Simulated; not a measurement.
# 1T-PdSSe under TaGe2As4, AA': dipole of the cell against applied field, fitted and tested on a withheld row

System: 1T-PdSSe under TaGe2As4, AA', 1 Se, 1 Pd, 1 S, 4 As, 2 Ge and 1 Ta in the cell. Cell as run: a = 3.633, b = 3.633, c = 33.616 Å, angles 90.0, 90.0, 120.0°, 10 atoms. From the study “Stack of 1T-PdSSe under TaGe2As4, upper layer turned by 180° in a perpendicular field”.

Method: plane-wave DFT, PBEsol-D3(BJ), built-in PAW; response to a field along the normal, atoms held. The program's warnings: xc potential rough in thin density. There is no gap over 0.03 eV, with or without the field. The first relaxation ran with spin and lost its moment, and the later runs have none; other magnetic states were not tried. Spin-orbit coupling is left out, which matters for the bands of elements this heavy. The outer anions sit over the metal atoms, one of several polytypes of such layers and not the lowest for every compound.

Computed values, one withheld:

```
applied field (V/Å)  dipole of the cell (e·Å)
               -0.2                   -0.2460
               -0.1                   -0.1336
                  0                   -0.0211
                0.1                         ?
                0.2                    0.2041
               0.35                    0.3732
```

**Question.** What dipole of the cell should the row at applied field = 0.1 V/Å hold? Fit a suitable law to the other rows.

**Law.** In a weak field the induced dipole is proportional to the field, so the points should lie on a straight line whose intercept is the permanent dipole. In symbols, p = c0 + c1 F, with dipole of the cell in e·Å.

**Fit.** Least squares on 5 rows: the means are 0.05 for F and 0.03532 for the value; the sums about the means are Sxx = 0.2 and Sxy = 0.22517. So c1 = Sxy/Sxx = 1.12585 and c0 = 0.03532 − c1 × 0.05 = -0.020972.

```
applied field (V/Å)  computed       fit  computed − fit
               -0.2   -0.2460  -0.24614         0.00014
               -0.1   -0.1336  -0.13356        -0.00004
                  0   -0.0211  -0.02097        -0.00013
                0.2    0.2041   0.20420        -0.00010
               0.35    0.3732   0.37308         0.00012
```

The slope, 1.13 e Å²/V, is the response of the cell; times 14.40 eV Å it is a polarisability volume α of 16.2 Å³. Over the cell's area of 11.43 Å², 4πα/A = 17.8 Å, which in a slab model is d (1 − 1/ε).

**Prediction.** At applied field = 0.1 V/Å the law predicts 0.09161 e·Å. The computed value is 0.0915 e·Å, 0.00011 below the prediction (0.1 % of it). The row lies between fitted rows, so this is an interpolation. The miss is about equal to the rms residual of the fit, 0.00011.

Wall times in the study that this comes from, which may hold more runs than are used here (PBEsol-D3(BJ), TaGe2As4PdSeS, 10 atoms, k-mesh 18×18×1, cutoff 420 eV), all on 4 threads of AMD EPYC 9R14 (Zen 4), shared host:

| run | runs | wall time |
| --- | --- | --- |
| SCF, bands and DOS | 2 | 68 to 75 s each |
| SCF and bands | 4 | 51 to 54 s each |

[Logs are printed without paths, hosts, clocks, repeated set-up lines and the standing remarks that a program may print on its own settings, such as how far it seeks lower states.]

[Hosts, paths, dates, database ids (printed as entryN), source tags and the programs' standing remarks are cut or masked in the printed files.]

[Maps of the electrostatic potential energy from the program leave out the sawtooth potential of an applied field or a dipole correction, so their vacuum need not be flat; planar profiles and work functions include it.]
